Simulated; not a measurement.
# H-type MoSSe bilayer (3R stacking) in a perpendicular field

Wanted: the out-of-plane response of the H-type MoSSe bilayer (3R stacking). A positive field points along +c.

Calculated with an electronic-structure code; plane-wave DFT, PBE-D4, built-in PAW, in the first sound run; inputs show where later runs differ.

Report form: the programs' logs are mostly left out.

**1. Set-up**

The cell holds 6 atoms: 2 Se, 2 Mo and 2 S. Its edges and angles: a = 3.250 Å, b = 3.250 Å, c = 50.636 Å, α = 90.0°, β = 90.0°, γ = 120.0°. Regions: layer 1: 2H-MoSSe, 3 atoms (1 Se, 1 Mo and 1 S); layer 2: 2H-MoSSe, 3 atoms (1 Se, 1 Mo and 1 S). Vacuum lies along c.

**2. Relaxation**

The starting cell is a guess, so the in-plane lattice and the atoms are relaxed first, with the slab cut off from its images along the normal.

File input.yaml:

```yaml
crystal:
  lattice:
    - [3.25, 0.0, 0.0]
    - [-1.625, 2.8145825623, 0.0]
    - [0.0, 0.0, 50.6361427554]
  atoms:
    - { symbol: Se, position: [0.3333333333, 0.6666666667, 0.4028742888] }
    - { symbol: Mo, position: [0.0, 0.0, 0.4385884125] }
    - { symbol: S, position: [0.3333333333, 0.6666666667, 0.469883172] }
    - { symbol: Se, position: [0.6666666667, 0.3333333333, 0.530116828] }
    - { symbol: Mo, position: [0.3333333333, 0.6666666667, 0.5658309517] }
    - { symbol: S, position: [0.6666666667, 0.3333333333, 0.5971257112] }
  periodic: [true, true, false]
kpoints:
  mp_grid: { grid: [12, 12, 1] }
hamiltonian:
  xc: pbe
  dispersion: d4
scf:
  occupations: { method: fermi_dirac, width: 0.05 }
  convergence: { dr2_threshold: 1.0e-09 }
relax:
  f_tol: 0.004
  max_steps: 90
  cell: {}
output:
  write_potential: true
  write_density: true
  volumetric_format: npy
```

Launch:

```bash
> dft run input.yaml --threads 4 --pin off --max-ram 6144MiB --backend cpu --events-out ev --progress --plain --runs-dir out
```

Elapsed: 2.5 min, on 4 threads of Intel Xeon Platinum 8259CL at 2.50GHz (Skylake/Cascade Lake), shared host; peak memory 1 GiB; 9.6 min of CPU time.

Step by step:

| step | energy less that of the first step (eV) | largest force component (eV/Å) | volume (Å³) |
| --- | --- | --- | --- |
| 1 | 0.0000 | 1.5522 | 463.19 |
| 2 | -0.0038 | 2.1845 | 458.10 |
| 3 | -0.2760 | 0.2264 | 453.78 |
| 4 | -0.2802 | 0.0685 | 454.26 |
| 5 | -0.2804 | 0.0802 | 454.74 |
| 6 | -0.2813 | 0.0024 | 454.19 |
| 7 | -0.2814 | 0.0014 | 454.23 |
| 8* | -0.2811 | 0.0014 | 454.23 |

Relaxation steps marked * repeat the geometry before them on a plane-wave basis chosen anew for their cell, so energy and pressure can jump there.

The run keeps the 6 symmetry operations that it works with, so distortions that break them were not tested.

| cell as run | before | after | change |
| --- | --- | --- | --- |
| a (Å) | 3.250 | 3.218 | -1.0 % |
| b (Å) | 3.250 | 3.218 | -1.0 % |

The atoms that moved most (Å, along periodic axes as changes of fractional coordinates times the final cell, across vacuum about the mean position):

| atom | dx | dy | dz | length |
| --- | --- | --- | --- | --- |
| Se1 | 0.000 | 0.000 | 0.214 | 0.214 |
| S6 | 0.000 | 0.000 | -0.198 | 0.198 |
| Mo5 | 0.000 | 0.000 | -0.145 | 0.145 |
| Mo2 | 0.000 | 0.000 | 0.114 | 0.114 |
| S3 | 0.000 | 0.000 | 0.058 | 0.058 |
| Se4 | 0.000 | 0.000 | -0.043 | 0.043 |

The relaxed structure:

```xyz
6
Lattice="3.2184 0.0000 0.0000 -1.6092 2.7872 0.0000 0.0000 0.0000 50.6361" Properties=species:S:1:pos:R:3
Se    0.0000    1.8582   20.6141
Mo    0.0000    0.0000   22.3222
S     0.0000    1.8582   23.8510
Se    1.6092    0.9291   26.8003
Mo    0.0000    1.8582   28.5068
S     1.6092    0.9291   30.0378
```

The lattice constant a goes from 3.250 to 3.218 Å.

**3. Single point, field 0**

A sawtooth potential applies the field, turning back in the middle of the vacuum. With the dipole correction the typed value is the field outside the slab. The induced dipole is small, so the SCF threshold is tight.

The cell differs from the one that the last finished run ended in (c 50.636 → 27.424 Å).

File input.yaml:

```yaml
crystal:
  lattice:
    - [3.2184290926, 0.0, 0.0]
    - [-1.6092145463, 2.7872413545, 0.0]
    - [0.0, 0.0, 27.4236609643]
  atoms:
    - { symbol: Se, position: [0.3333333333, 0.6666666667, 0.3281837539] }
    - { symbol: Mo, position: [0.0, 0.0, 0.3904683837] }
    - { symbol: S, position: [0.3333333333, 0.6666666667, 0.4462179722] }
    - { symbol: Se, position: [0.6666666667, 0.3333333333, 0.5537613363] }
    - { symbol: Mo, position: [0.3333333333, 0.6666666667, 0.615991125] }
    - { symbol: S, position: [0.6666666667, 0.3333333333, 0.6718162461] }
kpoints:
  mp_grid: { grid: [18, 18, 1] }
  band_path:
    path: [[0, 0, 0], [0.5, 0, 0], [0.33333333, 0.33333333, 0], [0, 0, 0]]
    npoints: 16
hamiltonian:
  xc: pbe
  dispersion: d4
scf:
  occupations: { method: fermi_dirac, width: 0.02585 }
  convergence: { dr2_threshold: 1.0e-10 }
efield:
  axis: 3
  dipole_correction: true
  ramp_position: 0.97
  ramp_width: 0.06
  amplitude: 0
output:
  dos: { projected: true, e_range: [-6, 5] }
  bader: true
  write_potential: true
  write_density: true
  volumetric_format: npy
  elf: true
```

Elapsed: 51 s, on 4 threads; peak memory 0.88 GiB.

This step gave:

| Quantity | Value |
| --- | --- |
| dipole along the normal | -0.06565 e·Å |
| gap along the path | 0.8720 eV |
| smallest direct gap along the path | 1.099 eV |
| step between the vacuum levels | 1.324 eV |
| ionisation energy, upper face | 5.785 eV |
| electron affinity, upper face | 4.913 eV |
| ionisation energy, lower face | 4.461 eV |
| gap, the smaller of path and mesh | 0.8720 eV |

Running mean over a fixed 2.7 Å (it still follows the layers) of the planar mean; the ramp of the sawtooth is left out. Table of electron's electrostatic potential energy less the Fermi level by z:

z (Å), electron's electrostatic potential energy less the Fermi level (eV) and a bar from the least value:
```
      3.5        4.0 ############################
      4.0        4.0 ############################
      4.5        4.0 ############################
      5.0        4.0 ############################
      5.5        4.0 ############################
      6.0        4.0 ############################
      6.5        3.8 ###########################
      7.0        3.0 ##########################
      7.5        1.3 #######################
      8.0       -0.6 ###################
      8.5       -2.5 ################
      9.0       -5.1 ###########
      9.5       -8.7 #####
     10.0      -10.7 #
     10.5      -11.1 #
     11.0      -11.5 
     11.5      -11.2 #
     12.0       -8.1 ######
     12.5       -4.3 #############
     13.0       -2.1 #################
     13.5       -1.2 ##################
     14.0       -0.8 ###################
     14.5       -1.6 ##################
     15.0       -3.5 ##############
     15.5       -6.9 ########
     16.0       -9.8 ###
     16.5      -10.4 ##
     17.0      -10.8 #
     17.5      -10.9 #
     18.0       -8.9 #####
     18.5       -4.9 ############
     19.0       -1.8 #################
     19.5        0.6 #####################
     20.0        3.0 ##########################
     20.5        4.7 #############################
     21.0        5.2 ##############################
     21.5        5.3 ##############################
     22.0        5.4 ##############################
     22.5        5.4 ##############################
     23.0        5.4 ##############################
     23.5        5.4 ##############################
     24.0        5.4 ##############################
```

The density of states has structure finer than the step of the table below, so its rows give means over 0.25 eV, whole bins alone (the curve runs from -6 to 2.22 eV). Peaks (eV: height): -4.510: 14.1, -4.320: 14.9, -4.240: 11.2, -2.550: 11.3, 1.310: 11.3, 1.910: 12.2, 1.970: 11.8.

The density of states by energy, zero at the Fermi level of the run, which the smearing sets inside the gap; means over each step:

energy (eV), density of states (states/eV a cell) and a bar:
```
    -5.75        4.2 ###############
    -5.50        5.6 #####################
    -5.25        2.5 #########
    -5.00        5.6 ####################
    -4.75        2.5 #########
    -4.50        7.1 ##########################
    -4.25        7.6 ############################
    -4.00        3.9 ##############
    -3.75        5.9 ######################
    -3.50        4.7 #################
    -3.25        3.4 #############
    -3.00        6.0 ######################
    -2.75        5.2 ###################
    -2.50        5.9 ######################
    -2.25        5.9 ######################
    -2.00        4.3 ################
    -1.75        5.1 ###################
    -1.50        3.5 #############
    -1.25        4.4 ################
    -1.00        3.0 ###########
    -0.75        1.1 ####
    -0.50        0.3 #
    -0.25        0.0 
     0.00        0.0 
     0.25        0.0 
     0.50        1.4 #####
     0.75        4.3 ################
     1.00        3.8 ##############
     1.25        7.6 ############################
     1.50        5.9 ######################
     1.75        5.9 ######################
     2.00        8.1 ##############################
```

Projected DOS per atom over height of the atomic layer and energy from the Fermi level. Layers: Se Mo S Se Mo S from below.

Ten even steps from '_' (0.00 states/eV) to '@' (2.84 states/eV), each cell a mean:
```
..==::::@@--
..++::..%%..
::@@::..++__
::%%..______
..--________
____________
____________
________..__
______..++::
__--__..++::
..**::::::..
::::..==--::
==--::==::--
==----::::::
--..::..::::
..--::::====
..--::::::::
--====----==
::::::::::::
----==......
......::--==
......----::
```
Columns: height of the atomic layer (Å) from 9 to 18.4 (not evenly spaced); rows upwards: energy from the Fermi level (eV) from -5.96 to 2.14.

The electronic bands at the labelled points (eV, zero at the Fermi level of the run, which the smearing sets inside the gap):

| point | band 33 | band 34 | band 35 | band 36 | band 37 | band 38 | band 39 | band 40 |
| --- | --- | --- | --- | --- | --- | --- | --- | --- |
| Γ | -1.80 | -1.80 | -1.04 | -0.42 | 1.64 | 1.64 | 2.00 | 2.00 |
| halfway | -2.16 | -2.04 | -1.74 | -1.33 | 0.71 | 1.16 | 1.30 | 1.74 |
| M | -1.93 | -1.85 | -1.34 | -1.28 | 0.97 | 1.37 | 1.53 | 1.90 |
| halfway | -2.93 | -2.58 | -1.44 | -0.88 | 0.84 | 1.39 | 1.67 | 2.04 |
| K | -3.21 | -2.83 | -1.21 | -0.65 | 0.45 | 1.02 | 1.55 | 2.13 |
| halfway | -2.35 | -1.86 | -1.78 | -1.24 | 0.49 | 1.01 | 1.17 | 1.58 |
| Γ | -1.80 | -1.80 | -1.04 | -0.42 | 1.64 | 1.64 | 2.00 | 2.00 |

ELF in the ca plane at fractional y = 0.667, with atoms of Se and S and Mo within 0.2 Å of it. It is the smooth field of the valence electrons, not physical close to the nuclei.

Values, 5 rows by 16 columns, each cell a mean:
```
0.00 0.00 0.00 0.01 0.08 0.26 0.22 0.30 0.21 0.17 0.17 0.71 0.64 0.29 0.55 0.75
0.00 0.00 0.00 0.06 0.38 0.59 0.44 0.22 0.49 0.54 0.16 0.59 0.54 0.28 0.42 0.65
0.00 0.00 0.02 0.30 0.81 0.64 0.62 0.28 0.65 0.76 0.33 0.20 0.31 0.64 0.42 0.24
0.00 0.00 0.02 0.36 0.85 0.52 0.57 0.30 0.52 0.68 0.39 0.11 0.28 0.62 0.47 0.15
0.00 0.00 0.01 0.14 0.61 0.73 0.58 0.23 0.66 0.75 0.19 0.44 0.44 0.41 0.36 0.50
```
Columns run along c (16.0 Å, from fractional 0.13 to 0.71 of the cell), rows up along a (3.2 Å). Atoms in or near the plane, at fractional coordinates: Se at (0.33, 0.33), S at (0.45, 0.33), Mo at (0.62, 0.33).

Valence density in the ca plane at fractional y = 0.667, with atoms of Se and S and Mo within 0.2 Å of it. It is the smooth field of the valence electrons, not physical close to the nuclei.

Values in e/Å³, 5 rows by 16 columns, each cell a mean:
```
 0  0  0  0  0  0  0  1  0  0  0  0  0  0  0  0
 0  0  0  0  0  0  0  0  0  0  0  0  0  1  0  0
 0  0  0  0  0  7  2  0  1  1  0  0  0  4  2  0
 0  0  0  0  0 14  3  0  1  1  0  0  1  5  2  0
 0  0  0  0  0  1  1  0  1  1  0  0  0  1  1  0
```
Columns run along c (16.0 Å, from fractional 0.13 to 0.71 of the cell), rows up along a (3.2 Å). Atoms in or near the plane, at fractional coordinates: Se at (0.33, 0.33), S at (0.45, 0.33), Mo at (0.62, 0.33).

Electrostatic potential energy in the ca plane at fractional y = 0.667, with atoms of Se and S and Mo within 0.2 Å of it. With pseudopotentials it is smooth inside the atoms' cores, unlike the true potential.

Ten even steps from '0' (-43 eV) to '9' (8 eV), each cell a mean:
```
99999999999999999886567899999998668888888778
99999999999999999886567899999998668888888778
99999999999999877887778888999998888876688889
99999999999997555578887533699999988620147999
99999999999986677568986122389999997300016999
99999999999986677568985122389999997300016999
99999999999997555578887422589999998510047999
99999999999999766787778877899999888865678889
```
Columns run along c (16.0 Å, from fractional 0.13 to 0.71 of the cell; values clipped at the 3rd and 97th percentile), rows up along a (3.2 Å). Atoms in or near the plane, at fractional coordinates: Se at (0.33, 0.33), S at (0.45, 0.33), Mo at (0.62, 0.33).

The gap is 0.87 eV, with the valence edge 5.79 eV and the conduction edge 4.91 eV under the upper vacuum level.

**4. Single point, field 0.03 V/Å**

input.yaml, as its differences from that of step 3:

```diff
@@ -28,6 +28,4 @@
   ramp_width: 0.06
-  amplitude: 0
+  amplitude: 0.03
 output:
-  dos: { projected: true, e_range: [-6, 5] }
-  bader: true
   write_potential: true
@@ -35,2 +33 @@
   volumetric_format: npy
-  elf: true
```

Wall time 29 s (4 threads); peak memory 0.85 GiB; 1.8 min of CPU time.

The dipole is -0.0496 e·Å, 0.0161 e·Å from its value without field, and the gap 0.856 eV.

**5. Single point, field -0.03 V/Å**

input.yaml, as its differences from that of step 4:

```diff
@@ -28,3 +28,3 @@
   ramp_width: 0.06
-  amplitude: 0.03
+  amplitude: -0.03
 output:
```

The job ended after 28 s (4 threads; peak memory 0.84 GiB; 1.8 min of CPU time).

The dipole is -0.0817 e·Å, -0.0160 e·Å from its value without field, and the gap 0.888 eV.

**6. Single point, field 0.15 V/Å**

input.yaml, as its differences from that of step 5:

```diff
@@ -28,3 +28,3 @@
   ramp_width: 0.06
-  amplitude: -0.03
+  amplitude: 0.15
 output:
```

Elapsed: 26 s, on 4 threads; peak memory 0.85 GiB.

The dipole is 0.0147 e·Å, 0.0803 e·Å from its value without field, and the gap 0.787 eV.

**7. Atoms held, field 0.25 V/Å**

input.yaml, as its differences from that of step 6:

```diff
@@ -28,3 +28,3 @@
   ramp_width: 0.06
-  amplitude: 0.15
+  amplitude: 0.25
 output:
```

It took 27 s on 4 threads; peak memory 0.86 GiB.

The dipole is 0.0683 e·Å, 0.134 e·Å from its value without field, and the gap 0.727 eV.

**8. Atoms held, field -0.25 V/Å**

input.yaml, as its differences from that of step 7:

```diff
@@ -28,4 +28,6 @@
   ramp_width: 0.06
-  amplitude: 0.25
+  amplitude: -0.25
 output:
+  dos: { projected: true, e_range: [-6, 5] }
+  bader: true
   write_potential: true
@@ -33 +35,2 @@
   volumetric_format: npy
+  elf: true
```

The job ended after 43 s (4 threads; peak memory 0.86 GiB).

The dipole is -0.199 e·Å, -0.134 e·Å from its value without field, and the gap 0.998 eV.

**9. Response, atoms held**

This step: plane-wave DFT, PBE-D4, built-in PAW; response to a field along the normal, atoms held.

The dipoles give the slope, and the difference of two potentials shows where the field is screened.

This step gave:

```
equivalent conductor thickness p/(ε₀AE) : 10.79 Å
distance between the outer atoms        : 9.424 Å
```

The dipole of the cell by applied field:

| applied field (V/Å) | dipole of the cell (e·Å) |
| --- | --- |
| -0.250 | -0.199 |
| -0.030 | -0.0817 |
| 0.000 | -0.0657 |
| 0.030 | -0.0496 |
| 0.150 | 0.0147 |
| 0.250 | 0.0683 |

Local field over the applied field, running mean. From the potentials at -0.03 and 0.03 V/Å; running mean over 2.5 Å. Local field over applied field against z:

z (Å), local field over applied field and a bar:
```
      4.5      0.998 ##############################
      5.0      0.995 ##############################
      5.5      0.985 ##############################
      6.0      0.960 #############################
      6.5      0.899 ###########################
      7.0      0.781 #######################
      7.5      0.619 ##################
      8.0      0.443 #############
      8.5      0.271 #######
      9.0      0.136 ###
      9.5      0.068 #
     10.0      0.040 
     10.5      0.031 
     11.0      0.039 
     11.5      0.058 #
     12.0      0.094 ##
     12.5      0.158 ####
     13.0      0.217 ######
     13.5      0.241 #######
     14.0      0.233 ######
     14.5      0.190 #####
     15.0      0.122 ###
     15.5      0.069 #
     16.0      0.044 
     16.5      0.034 
     17.0      0.036 
     17.5      0.057 #
     18.0      0.098 ##
     18.5      0.195 #####
     19.0      0.347 ##########
     19.5      0.523 ###############
     20.0      0.695 #####################
     20.5      0.842 #########################
     21.0      0.934 ############################
     21.5      0.975 #############################
     22.0      0.991 ##############################
     22.5      0.997 ##############################
     23.0      0.999 ##############################
```

Electrons, planar mean, per unit field. The induced electron density by z:

| z (Å) | induced electron density (e/Å³ per V/Å) |
| --- | --- |
| 4.5 | 7.2e-6 |
| 5.0 | 2.2e-5 |
| 5.5 | 6.7e-5 |
| 6.0 | 1.9e-4 |
| 6.5 | 5.2e-4 |
| 7.0 | 0.00128 |
| 7.5 | 0.00270 |
| 8.0 | 0.00356 |
| 8.5 | 0.00153 |
| 9.0 | 8.2e-4 |
| 9.5 | 4.6e-4 |
| 10.0 | -7.3e-4 |
| 10.5 | 5.5e-5 |
| 11.0 | 2.5e-4 |
| 11.5 | 4.8e-5 |
| 12.0 | -7.1e-4 |
| 12.5 | -8.1e-4 |
| 13.0 | -0.00183 |
| 13.5 | -5.8e-4 |
| 14.0 | 0.00143 |
| 14.5 | 0.00145 |
| 15.0 | 7.7e-4 |
| 15.5 | 5.3e-4 |
| 16.0 | -3.8e-4 |
| 16.5 | -3.2e-4 |
| 17.0 | 2.3e-4 |
| 17.5 | 2.8e-4 |
| 18.0 | -6.2e-4 |
| 18.5 | -8.7e-4 |
| 19.0 | -0.00250 |
| 19.5 | -0.00351 |
| 20.0 | -0.00204 |
| 20.5 | -8.5e-4 |
| 21.0 | -3.2e-4 |
| 21.5 | -1.1e-4 |
| 22.0 | -3.7e-5 |
| 22.5 | -1.2e-5 |
| 23.0 | -3.8e-6 |

The smaller of the gaps on the path and on the k-mesh, counted as 0 under 0.03 eV. The gap by applied field:

| applied field (V/Å) | gap (eV) |
| --- | --- |
| -0.250 | 0.998 |
| -0.030 | 0.888 |
| 0.000 | 0.872 |
| 0.030 | 0.856 |
| 0.150 | 0.787 |
| 0.250 | 0.727 |

By hand: between -0.03 and 0.03 V/Å the dipole changes by 0.03210 e·Å, a slope of 0.5350 e·Å²/V. A perfect conductor of thickness t has p = ε₀AEt, so t = 180.95 × 0.5350 / 8.971 = 10.79 Å (e/ε₀ = 180.95 V·Å, A in Å²).

The induced dipole is that of a conductor 10.79 Å thick.

(Continued in part 2 of 2.)

[Logs are printed without paths, hosts, clocks, repeated set-up lines and the standing remarks that a program may print on its own settings, such as how far it seeks lower states.]

[Hosts, paths, dates, database ids (printed as entryN), source tags and the programs' standing remarks are cut or masked in the printed files.]

[Maps of the electrostatic potential energy from the program leave out the sawtooth potential of an applied field or a dipole correction, so their vacuum need not be flat; planar profiles and work functions include it.]

[The density of states shown here was stored with 400 of the rows of the run's finer table, so its peaks can read low, often by over a quarter, or be missed, and its means over a window can be off by a tenth or more.]
